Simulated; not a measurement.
Computed results, one entry a study.

## Random alloy of the diamond Si-Ge line, x = 0.25 (64 atoms): support functions against a reference

The cell holds 64 atoms: 48 Si and 16 Ge. Cell: a = 11.084 Å, b = 11.084 Å, c = 11.084 Å, α = 90.0°, β = 90.0°, γ = 90.0°. It derives from Si (diamond Si-Ge) and Ge, repeated 2×2×2. diamond Si-Ge: 64 atoms, 16 of 64 Si sites given to Ge at random, cell and internal coordinates interpolated linearly between the end members (Vegard's rule); not relaxed, displaced by a Gaussian of 0.02 A. Lattice constants are starting values near those of PBE.

| Quantity | Value |
| --- | --- |
| method | Kohn-Sham DFT, PBE, PAW (set soft_2), plane waves (and 3 further levels or steps) |
| program | unnamed code |
| settings of one run | cutoff 420 eV, 1×1×1 k-mesh, fixed occupations, threads 4, repeats 1×1×1, PAW set soft 2 |
| cost | 13 runs, 27 min in all on 4 threads of Arm Neoverse V1, shared host (the runs of this entry) |
| notes | One k-point samples the zone, so gaps and level spacings can miss the band edges. The geometry was built by rule, was displaced at random and isn’t relaxed at this level: its force components are 0.36 eV/Å r.m.s. The host structure and its lattice constant were typed by rule, without a check against the phase diagram. Only the Γ point is sampled, in a cell whose shortest periodic width is 11 Å. |
| free energy per atom | -1550.4675 eV/atom |
| density | 3.061 g/cm³ |
| pressure | 0.3152 GPa |
| r.m.s. force component | 0.3637 eV/Å |
| spacing of highest filled and lowest empty level | 0.6161 eV |
| wall time of the 12 DFT runs | 27 min |

Against plane waves at 750 eV, the forces differ by 0.096 meV/Å (0.026 %) with support functions medium, and by 0.016 meV/Å in the closest run (support functions high). At 64 atoms the fastest of the runs at a preset level, support functions low, takes 3.2 times the time of plane waves, in 10 SCF cycles against 8.

[Hosts, paths, dates, database ids (printed as entryN), source tags and the programs' standing remarks are cut or masked in the printed files.]
